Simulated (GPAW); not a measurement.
## Ballistic transport through a carbon nanotube (4, 4); one C replaced by Fe, cheap and dear

Wanted: the zero-bias transmission of a carbon nanotube (4, 4); one C replaced by Fe on a ladder of levels, with run times.

Program: GPAW 26.7.0. Level of theory: GPAW LCAO, PAW setups; Landauer transmission from Green's functions with principal layers (ASE), zero bias. Results are calculated unless marked as measured.

This is a report of a sequence of runs, with most program output left out.

## Step 1: Starting point

The cell holds 192 atoms: 191 C and 1 Fe. Its edges and angles: a = 13.424 Å, b = 13.424 Å, c = 29.514 Å, α = 90.0°, β = 90.0°, γ = 90.0°. Regions: left lead, 80 atoms (80 C); channel, 32 atoms (31 C and 1 Fe); right lead, 80 atoms (80 C). Vacuum lies along a and b. The structure is stacked along c, and the current runs across the ab planes.

## Step 2: GPAW, szp

The second zeta is dropped, the polarisation orbitals stay.

run.py reads:

```python
import json
import numpy as np
from ase import Atoms
from ase.transport.calculators import TransportCalculator
from gpaw import GPAW, FermiDirac
from gpaw.lcao.tools import get_lcao_hamiltonian
from scipy.linalg import eigh

# The junction with lead layers at both ends, along the third cell vector
device = Atoms(
    ['C', 'C', 'C', 'C', 'C', 'C', 'C', 'C', 'C', 'C', 'C', 'C', 'C', 'C', 'C', 'C', 'C', 'C', 'C', 'C', 'C', 'C', 'C', 'C', 'C', 'C', 'C', 'C', 'C', 'C', 'C', 'C', 'C', 'C', 'C', 'C', 'C', 'C', 'C', 'C', 'C', 'C', 'C', 'C', 'C', 'C', 'C', 'C', 'C', 'C', 'C', 'C', 'C', 'C', 'C', 'C', 'C', 'C', 'C', 'C', 'C', 'C', 'C', 'C', 'C', 'C', 'C', 'C', 'C', 'C', 'C', 'C', 'C', 'C', 'C', 'C', 'C', 'C', 'C', 'C', 'C', 'C', 'C', 'C', 'C', 'C', 'C', 'C', 'C', 'Fe', 'C', 'C', 'C', 'C', 'C', 'C', 'C', 'C', 'C', 'C', 'C', 'C', 'C', 'C', 'C', 'C', 'C', 'C', 'C', 'C', 'C', 'C', 'C', 'C', 'C', 'C', 'C', 'C', 'C', 'C', 'C', 'C', 'C', 'C', 'C', 'C', 'C', 'C', 'C', 'C', 'C', 'C', 'C', 'C', 'C', 'C', 'C', 'C', 'C', 'C', 'C', 'C', 'C', 'C', 'C', 'C', 'C', 'C', 'C', 'C', 'C', 'C', 'C', 'C', 'C', 'C', 'C', 'C', 'C', 'C', 'C', 'C', 'C', 'C', 'C', 'C', 'C', 'C', 'C', 'C', 'C', 'C', 'C', 'C', 'C', 'C', 'C', 'C', 'C', 'C', 'C', 'C', 'C', 'C', 'C', 'C', 'C', 'C', 'C', 'C', 'C', 'C'],
    positions=[
        [4.00000, 6.71200, 0.61488],
        [4.36334, 5.35600, 0.61488],
        [5.35600, 9.06066, 0.61488],
        [6.71200, 9.42400, 0.61488],
        [6.71200, 4.00000, 0.61488],
        [8.06800, 4.36334, 0.61488],
        [9.06066, 8.06800, 0.61488],
        [9.42400, 6.71200, 0.61488],
        [4.09241, 7.41392, 1.84463],
        [4.79433, 8.62967, 1.84463],
        [4.79433, 4.79433, 1.84463],
        [6.01008, 4.09241, 1.84463],
        [7.41392, 9.33159, 1.84463],
        [8.62967, 8.62967, 1.84463],
        [8.62967, 4.79433, 1.84463],
        [9.33159, 6.01008, 1.84463],
        [4.00000, 6.71200, 3.07439],
        [4.36334, 5.35600, 3.07439],
        [5.35600, 9.06066, 3.07439],
        [6.71200, 9.42400, 3.07439],
        [6.71200, 4.00000, 3.07439],
        [8.06800, 4.36334, 3.07439],
        [9.06066, 8.06800, 3.07439],
        [9.42400, 6.71200, 3.07439],
        [4.09241, 7.41392, 4.30415],
        [4.79433, 8.62967, 4.30415],
        [4.79433, 4.79433, 4.30415],
        [6.01008, 4.09241, 4.30415],
        [7.41392, 9.33159, 4.30415],
        [8.62967, 8.62967, 4.30415],
[... 156 atom lines left out ...]
        [4.79433, 4.79433, 28.89927],
        [6.01008, 4.09241, 28.89927],
        [7.41392, 9.33159, 28.89927],
        [8.62967, 8.62967, 28.89927],
        [8.62967, 4.79433, 28.89927],
        [9.33159, 6.01008, 28.89927]],
    cell=[[13.424, 0.0, 0.0], [0.0, 13.424, 0.0], [0.0, 0.0, 29.51415]],
    pbc=True,
    magmoms=[0.0, 0.0, 0.0, 0.0, 0.0, 0.0, 0.0, 0.0, 0.0, 0.0, 0.0, 0.0, 0.0, 0.0, 0.0, 0.0, 0.0, 0.0, 0.0, 0.0, 0.0, 0.0, 0.0, 0.0, 0.0, 0.0, 0.0, 0.0, 0.0, 0.0, 0.0, 0.0, 0.0, 0.0, 0.0, 0.0, 0.0, 0.0, 0.0, 0.0, 0.0, 0.0, 0.0, 0.0, 0.0, 0.0, 0.0, 0.0, 0.0, 0.0, 0.0, 0.0, 0.0, 0.0, 0.0, 0.0, 0.0, 0.0, 0.0, 0.0, 0.0, 0.0, 0.0, 0.0, 0.0, 0.0, 0.0, 0.0, 0.0, 0.0, 0.0, 0.0, 0.0, 0.0, 0.0, 0.0, 0.0, 0.0, 0.0, 0.0, 0.0, 0.0, 0.0, 0.5, 0.0, 0.5, 0.0, 0.0, 0.0, 3.0, 0.0, 0.0, 0.0, 0.0, 0.0, 0.0, 0.0, 0.0, 0.0, 0.0, 0.0, 0.0, 0.0, 0.0, 0.0, 0.0, 0.0, 0.0, 0.0, 0.5, 0.5, 0.0, 0.0, 0.0, 0.0, 0.0, 0.0, 0.0, 0.0, 0.0, 0.0, 0.0, 0.0, 0.0, 0.0, 0.0, 0.0, 0.0, 0.0, 0.0, 0.0, 0.0, 0.0, 0.0, 0.0, 0.0, 0.0, 0.0, 0.0, 0.0, 0.0, 0.0, 0.0, 0.0, 0.0, 0.0, 0.0, 0.0, 0.0, 0.0, 0.0, 0.0, 0.0, 0.0, 0.0, 0.0, 0.0, 0.0, 0.0, 0.0, 0.0, 0.0, 0.0, 0.0, 0.0, 0.0, 0.0, 0.0, 0.0, 0.0, 0.0, 0.0, 0.0, 0.0, 0.0, 0.0, 0.0, 0.0, 0.0, 0.0, 0.0, 0.0, 0.0, 0.0, 0.0, 0.0, 0.0, 0.0, 0.0, 0.0, 0.0, 0.0])

# One principal layer of the lead: the first 48 atoms of the device
lead = Atoms(
    ['C', 'C', 'C', 'C', 'C', 'C', 'C', 'C', 'C', 'C', 'C', 'C', 'C', 'C', 'C', 'C', 'C', 'C', 'C', 'C', 'C', 'C', 'C', 'C', 'C', 'C', 'C', 'C', 'C', 'C', 'C', 'C', 'C', 'C', 'C', 'C', 'C', 'C', 'C', 'C', 'C', 'C', 'C', 'C', 'C', 'C', 'C', 'C'],
    positions=[
        [4.00000, 6.71200, 0.61488],
        [4.36334, 5.35600, 0.61488],
        [5.35600, 9.06066, 0.61488],
        [6.71200, 9.42400, 0.61488],
        [6.71200, 4.00000, 0.61488],
        [8.06800, 4.36334, 0.61488],
        [9.06066, 8.06800, 0.61488],
        [9.42400, 6.71200, 0.61488],
        [4.09241, 7.41392, 1.84463],
        [4.79433, 8.62967, 1.84463],
        [4.79433, 4.79433, 1.84463],
        [6.01008, 4.09241, 1.84463],
        [7.41392, 9.33159, 1.84463],
        [8.62967, 8.62967, 1.84463],
        [8.62967, 4.79433, 1.84463],
        [9.33159, 6.01008, 1.84463],
        [4.00000, 6.71200, 3.07439],
        [4.36334, 5.35600, 3.07439],
        [5.35600, 9.06066, 3.07439],
        [6.71200, 9.42400, 3.07439],
        [6.71200, 4.00000, 3.07439],
        [8.06800, 4.36334, 3.07439],
        [9.06066, 8.06800, 3.07439],
        [9.42400, 6.71200, 3.07439],
        [4.09241, 7.41392, 4.30415],
        [4.79433, 8.62967, 4.30415],
        [4.79433, 4.79433, 4.30415],
        [6.01008, 4.09241, 4.30415],
        [7.41392, 9.33159, 4.30415],
        [8.62967, 8.62967, 4.30415],
        [8.62967, 4.79433, 4.30415],
        [9.33159, 6.01008, 4.30415],
        [4.00000, 6.71200, 5.53390],
        [4.36334, 5.35600, 5.53390],
        [5.35600, 9.06066, 5.53390],
        [6.71200, 9.42400, 5.53390],
        [6.71200, 4.00000, 5.53390],
        [8.06800, 4.36334, 5.53390],
        [9.06066, 8.06800, 5.53390],
        [9.42400, 6.71200, 5.53390],
        [4.09241, 7.41392, 6.76366],
        [4.79433, 8.62967, 6.76366],
        [4.79433, 4.79433, 6.76366],
        [6.01008, 4.09241, 6.76366],
        [7.41392, 9.33159, 6.76366],
        [8.62967, 8.62967, 6.76366],
        [8.62967, 4.79433, 6.76366],
        [9.33159, 6.01008, 6.76366]],
    cell=[[13.424, 0.0, 0.0], [0.0, 13.424, 0.0], [0.0, 0.0, 7.37854]],
    pbc=True,
    magmoms=[0.0, 0.0, 0.0, 0.0, 0.0, 0.0, 0.0, 0.0, 0.0, 0.0, 0.0, 0.0, 0.0, 0.0, 0.0, 0.0, 0.0, 0.0, 0.0, 0.0, 0.0, 0.0, 0.0, 0.0, 0.0, 0.0, 0.0, 0.0, 0.0, 0.0, 0.0, 0.0, 0.0, 0.0, 0.0, 0.0, 0.0, 0.0, 0.0, 0.0, 0.0, 0.0, 0.0, 0.0, 0.0, 0.0, 0.0, 0.0])

settings = dict(mode='lcao', basis='szp(dzp)', xc='PBE', h=0.18,
                occupations=FermiDirac(0.1), maxiter=250,
                mixer=dict(beta=0.05, nmaxold=8, weight=100.0),
                convergence=dict(density=0.0001))
energies = np.arange(-2, 2 + 1e-9, 0.05)
eta = 0.0001
n1, n2 = 1, 1
# k and -k transmit alike, so half of the mesh across the current serves
mesh = [(i, j) for i in range(n1) for j in range(n2) if (i, j) <= (-i % n1, -j % n2)]
weights = np.array([1 if (i, j) == (-i % n1, -j % n2) else 2 for i, j in mesh]) / (n1 * n2)

# [... helper functions left out ...]
fermi_lead = ground_state(lead, (1, 1, 15), 'lead.txt')
fermi_device = ground_state(device, (1, 1, 3), 'device.txt')
# [... loop over the mesh left out, but for ...]
        # Shift the lead onto the potential of the device's first layer
        shift = ((H[:, 0, 0] - H0[:, 0, 0]) / S0[0, 0]).real.mean()
# [...]
kT = 8.617333e-5 * 200
bias = [0.1, 0.2, 0.5, 1.0, 1.5, 2.0]
# [... integrals and printing left out ...]
```

Started as:

```console
OMP_NUM_THREADS=1 OPENBLAS_NUM_THREADS=1 python run.py
```

The job ended after 1.6 h (1 thread of Arm Neoverse V1, shared host; peak memory 5.1 GiB).

Numbers from this step:

```
conductance                                    : 1.733 G₀
largest coupling past the next principal layer : 4.46e-15 eV
largest misfit of the first principal layer    : 0.05047 eV
shift that aligns the lead                     : 0.005042 eV
basis functions of the junction                : 1728
basis functions of a principal layer           : 432
transmission at the Fermi level, spin up       : 1.569
transmission at the Fermi level, spin down     : 1.910
```

Each spin. Transmission, zone mean against energy, zero at the Fermi level:

| energy (eV) | T, spin up | T, spin down |
| --- | --- | --- |
| -2.00 | 2.99 | 2.97 |
| -1.90 | 2.95 | 2.92 |
| -1.80 | 2.61 | 2.60 |
| -1.70 | 0.995 | 0.996 |
| -1.55 | 1.05 | 1.06 |
| -1.45 | 1.09 | 1.10 |
| -1.35 | 1.12 | 1.14 |
| -1.25 | 1.15 | 1.17 |
| -1.15 | 1.10 | 1.17 |
| -1.05 | 0.900 | 1.11 |
| -0.90 | 1.43 | 0.941 |
| -0.85 | 1.47 | 0.951 |
| -0.80 | 1.46 | 1.01 |
| -0.70 | 1.30 | 1.22 |
| -0.60 | 1.06 | 1.43 |
| -0.50 | 0.945 | 1.61 |
| -0.40 | 1.02 | 1.75 |
| -0.25 | 1.27 | 1.89 |
| -0.15 | 1.42 | 1.94 |
| -0.05 | 1.53 | 1.93 |
| 0.00 | 1.57 | 1.91 |
| 0.05 | 1.62 | 1.83 |
| 0.15 | 1.68 | 1.49 |
| 0.25 | 1.73 | 0.985 |
| 0.40 | 1.77 | 1.30 |
| 0.50 | 1.79 | 1.53 |
| 0.60 | 1.81 | 1.64 |
| 0.70 | 1.81 | 1.70 |
| 0.80 | 1.81 | 1.74 |
| 0.90 | 1.81 | 1.76 |
| 1.05 | 2.80 | 2.72 |
| 1.15 | 3.61 | 3.58 |
| 1.25 | 5.56 | 5.59 |
| 1.35 | 5.61 | 5.68 |
| 1.45 | 5.58 | 5.68 |
| 1.55 | 5.55 | 5.68 |
| 1.70 | 4.78 | 4.97 |
| 1.80 | 4.65 | 4.86 |
| 1.90 | 4.97 | 4.97 |
| 2.00 | 5.01 | 5.08 |

Not self-consistent under bias; the bias window is split evenly. The current through one cell, from the zero-bias transmission by bias:

| bias (V) | current through one cell, from the zero-bias transmission (μA) |
| --- | --- |
| 0.100 | 13.4 |
| 0.200 | 26.6 |
| 0.500 | 63.5 |
| 1.000 | 120 |
| 1.500 | 178 |
| 2.000 | 236 |

Transmission of the three most open eigenchannels against energy, zero at the Fermi level:

| energy (eV) | channel 1 up | channel 2 up | channel 3 up | channel 1 down | channel 2 down | channel 3 down |
| --- | --- | --- | --- | --- | --- | --- |
| -2.00 | 0.999 | 0.997 | 0.855 | 0.999 | 0.997 | 0.858 |
| -1.85 | 0.999 | 0.973 | 0.747 | 0.999 | 0.971 | 0.751 |
| -1.70 | 0.995 | 5.0e-6 | 9.7e-8 | 0.996 | 9.4e-6 | 1.0e-7 |
| -1.50 | 0.995 | 0.0739 | 3.3e-11 | 0.997 | 0.0835 | 3.0e-11 |
| -1.35 | 0.996 | 0.128 | 4.5e-12 | 0.998 | 0.142 | 3.8e-12 |
| -1.20 | 0.996 | 0.148 | 1.6e-12 | 0.993 | 0.183 | 1.0e-12 |
| -1.05 | 0.869 | 0.0306 | 8.1e-12 | 0.956 | 0.158 | 0 |
| -0.90 | 0.720 | 0.710 | 0 | 0.934 | 0.00666 | 4.8e-12 |
| -0.70 | 0.908 | 0.393 | 0 | 0.981 | 0.236 | 0 |
| -0.55 | 0.940 | 0.0390 | 0 | 0.996 | 0.527 | 0 |
| -0.40 | 0.950 | 0.0681 | 0 | 0.999 | 0.752 | 0 |
| -0.25 | 0.955 | 0.311 | 0 | 0.998 | 0.895 | 0 |
| -0.10 | 0.960 | 0.517 | 0 | 0.992 | 0.953 | 0 |
| 0.00 | 0.975 | 0.594 | 0 | 0.973 | 0.937 | 0 |
| 0.10 | 0.965 | 0.688 | 0 | 0.961 | 0.740 | 0 |
| 0.25 | 0.969 | 0.760 | 0 | 0.961 | 0.0244 | 0 |
| 0.40 | 0.968 | 0.801 | 0 | 0.958 | 0.340 | 0 |
| 0.55 | 0.975 | 0.825 | 0 | 0.965 | 0.629 | 0 |
| 0.70 | 0.979 | 0.832 | 7.2e-12 | 0.971 | 0.733 | 7.4e-12 |
| 0.90 | 0.986 | 0.824 | 3.5e-9 | 0.978 | 0.781 | 3.4e-9 |
| 1.05 | 0.992 | 0.817 | 0.522 | 0.985 | 0.800 | 0.505 |
| 1.20 | 0.997 | 0.975 | 0.968 | 0.997 | 0.993 | 0.975 |
| 1.35 | 0.998 | 0.992 | 0.986 | 0.998 | 0.988 | 0.987 |
| 1.50 | 0.998 | 0.994 | 0.992 | 0.998 | 0.993 | 0.992 |
| 1.70 | 0.998 | 0.996 | 0.995 | 0.998 | 0.996 | 0.995 |
| 1.85 | 0.997 | 0.997 | 0.962 | 0.997 | 0.997 | 0.973 |
| 2.00 | 0.998 | 0.998 | 0.966 | 0.998 | 0.998 | 0.965 |

Site moment by element, in μB:

| element | atoms | mean | spread (r.m.s.) | least | largest |
| --- | --- | --- | --- | --- | --- |
| C | 191 | 0.000 | 0.001 | -0.005 | 0.008 |
| Fe | 1 | 0.468 | 0.000 | 0.468 | 0.468 |

The atoms farthest from the mean of their element:

| atom | x, y, z (Å) | site moment (μB) |
| --- | --- | --- |
| C100 | 6.71, 4.00, 15.37 | 0.008 |
| C84 | 6.71, 4.00, 12.91 | 0.008 |
| C98 | 4.36, 5.36, 15.37 | -0.005 |
| C82 | 4.36, 5.36, 12.91 | -0.005 |
| C94 | 8.63, 4.79, 14.14 | 0.004 |
| C106 | 4.79, 4.79, 16.60 | 0.003 |
| C75 | 4.79, 4.79, 11.68 | 0.003 |
| C96 | 9.33, 6.01, 14.14 | -0.002 |

Couplings past the next layer reach 4.5e-15 eV, small enough to drop; the matrix elements of the cell's first layer differ from the bulk lead's by up to 0.050 eV. That layer keeps its own values in the calculation, and only beyond it is the lead taken as perfect.

## Step 3: GPAW, sz, basis sz(dzp)

The minimal basis is the cheapest rung: no second zeta and no polarisation.

run.py, as its differences from that of step 2:

```diff
@@ -109,3 +109,3 @@
 
-settings = dict(mode='lcao', basis='szp(dzp)', xc='PBE', h=0.18,
+settings = dict(mode='lcao', basis='sz(dzp)', xc='PBE', h=0.18,
                 occupations=FermiDirac(0.1), maxiter=250,
```

Run time: 14 min. Hardware: 1 thread; peak memory 3.8 GiB.

This step gave:

| Property | Result |
| --- | --- |
| conductance | 1.777 G₀ |
| largest coupling past the next principal layer | 3.58e-15 eV |
| largest misfit of the first principal layer | 0.04172 eV |
| shift that aligns the lead | 0.002420 eV |
| basis functions of the junction | 770 |
| basis functions of a principal layer | 192 |
| transmission at the Fermi level, spin up | 1.590 |
| transmission at the Fermi level, spin down | 1.952 |

Each spin. Transmission, zone mean against energy, zero at the Fermi level:

| energy (eV) | T, spin up | T, spin down |
| --- | --- | --- |
| -2.000 | 3.00 | 2.97 |
| -1.800 | 2.30 | 2.27 |
| -1.600 | 1.10 | 1.11 |
| -1.400 | 1.14 | 1.16 |
| -1.200 | 0.838 | 1.13 |
| -1.000 | 1.22 | 0.888 |
| -0.800 | 1.28 | 0.819 |
| -0.600 | 0.995 | 1.23 |
| -0.400 | 1.14 | 1.61 |
| -0.200 | 1.43 | 1.84 |
| 0.000 | 1.59 | 1.95 |
| 0.200 | 1.72 | 1.97 |
| 0.400 | 1.77 | 1.34 |
| 0.600 | 1.80 | 1.37 |
| 0.800 | 1.80 | 1.65 |
| 1.000 | 1.79 | 1.72 |
| 1.200 | 1.76 | 1.73 |
| 1.400 | 4.99 | 4.90 |
| 1.600 | 5.55 | 5.59 |
| 1.800 | 4.97 | 5.08 |
| 2.000 | 5.35 | 5.26 |

Not self-consistent under bias; the bias window is split evenly. Table of current through one cell, from the zero-bias transmission by bias:

| bias (V) | current through one cell, from the zero-bias transmission (μA) |
| --- | --- |
| 0.100 | 13.8 |
| 0.200 | 27.5 |
| 0.500 | 68.2 |
| 1.000 | 127 |
| 1.500 | 179 |
| 2.000 | 234 |

Table of transmission of the three most open eigenchannels by energy, zero at the Fermi level:

| energy (eV) | channel 1 up | channel 2 up | channel 3 up | channel 1 down | channel 2 down | channel 3 down |
| --- | --- | --- | --- | --- | --- | --- |
| -2.0000 | 0.999 | 0.998 | 0.871 | 0.999 | 0.998 | 0.866 |
| -1.7500 | 0.997 | 0.0315 | 7.0e-8 | 0.997 | 0.0369 | 7.1e-8 |
| -1.5000 | 0.998 | 0.126 | 1.6e-11 | 0.999 | 0.146 | 1.3e-11 |
| -1.2500 | 0.905 | 0.165 | 1.3e-12 | 0.963 | 0.184 | 0 |
| -1.0000 | 0.782 | 0.438 | 0 | 0.744 | 0.144 | 0 |
| -0.7500 | 0.977 | 0.229 | 0 | 0.849 | 0.0516 | 0 |
| -0.5000 | 0.985 | 0.0305 | 0 | 0.970 | 0.473 | 0 |
| -0.2500 | 0.983 | 0.385 | 0 | 0.997 | 0.800 | 0 |
| 0.0000 | 0.996 | 0.594 | 0 | 0.997 | 0.955 | 0 |
| 0.2500 | 0.983 | 0.757 | 0 | 0.983 | 0.956 | 0 |
| 0.5000 | 0.983 | 0.806 | 0 | 0.981 | 0.0437 | 0 |
| 0.7500 | 0.986 | 0.815 | 0 | 0.983 | 0.630 | 0 |
| 1.0000 | 0.990 | 0.798 | 1.7e-12 | 0.987 | 0.734 | 1.6e-12 |
| 1.2500 | 0.994 | 0.759 | 4.9e-10 | 0.991 | 0.744 | 4.4e-10 |
| 1.5000 | 0.997 | 0.991 | 0.986 | 0.997 | 0.996 | 0.980 |
| 1.7500 | 0.998 | 0.996 | 0.994 | 0.998 | 0.995 | 0.994 |
| 2.0000 | 0.997 | 0.997 | 0.968 | 0.997 | 0.997 | 0.971 |

Site moment by element, in μB:

| element | atoms | mean | spread (r.m.s.) | least | largest |
| --- | --- | --- | --- | --- | --- |
| C | 191 | 0.000 | 0.001 | -0.004 | 0.007 |
| Fe | 1 | 0.627 | 0.000 | 0.627 | 0.627 |

The atoms farthest from the mean of their element:

| atom | x, y, z (Å) | site moment (μB) |
| --- | --- | --- |
| C100 | 6.71, 4.00, 15.37 | 0.007 |
| C84 | 6.71, 4.00, 12.91 | 0.006 |
| C98 | 4.36, 5.36, 15.37 | -0.004 |
| C82 | 4.36, 5.36, 12.91 | -0.004 |
| C92 | 6.01, 4.09, 14.14 | -0.004 |
| C94 | 8.63, 4.79, 14.14 | 0.003 |
| C97 | 4.00, 6.71, 15.37 | 0.003 |
| C81 | 4.00, 6.71, 12.91 | 0.003 |

The transmission at the Fermi level comes to 1.59 (T, spin up) and 1.95 (T, spin down). The current reaches 234 μA at 2 V, 0.85 times what the ratio of current to bias at 0.1 V would give.

## Step 4: LDA in the szp basis: xc = "LDA"

Back in the szp basis, the functional changes from PBE to LDA, to set the spread between functionals beside that between bases.

run.py, as its differences from that of step 3:

```diff
@@ -109,3 +109,3 @@
 
-settings = dict(mode='lcao', basis='sz(dzp)', xc='PBE', h=0.18,
+settings = dict(mode='lcao', basis='szp(dzp)', xc='LDA', h=0.18,
                 occupations=FermiDirac(0.1), maxiter=250,
```

The job ended after 87 min (1 thread; peak memory 5.1 GiB).

Numbers from this step:

| Property | Result |
| --- | --- |
| conductance | 1.261 G₀ |
| thermopower | 4.945 μV/K |
| largest coupling past the next principal layer | 4.02e-15 eV |
| largest misfit of the first principal layer | 0.05422 eV |
| shift that aligns the lead | 0.003880 eV |
| basis functions of the junction | 1728 |
| basis functions of a principal layer | 432 |
| transmission at the Fermi level, spin up | 1.250 |
| transmission at the Fermi level, spin down | 1.257 |

The conductance, 1.26 G₀, lies 27 % below that of the szp run.

## Step 5: Cost and result by level

Times are for 1 thread of Arm Neoverse V1, shared host. The series side by side:

| no. | run | conductance (G₀) | time | memory (GiB) |
| --- | --- | --- | --- | --- |
| 1 | szp | 1.733 | 1.6 h | 5.1 |
| 2 | sz | 1.777 | 14 min | 3.8 |
| 3 | szp LDA | 1.261 | 87 min | 5.1 |

(Continued in part 2 of 2.)

[Logs are printed without paths, hosts, clocks, repeated set-up lines and the standing remarks that a program may print on its own settings, such as how far it seeks lower states.]

[Hosts, paths, dates, database ids (printed as entryN), source tags and the programs' standing remarks are cut or masked in the printed files.]
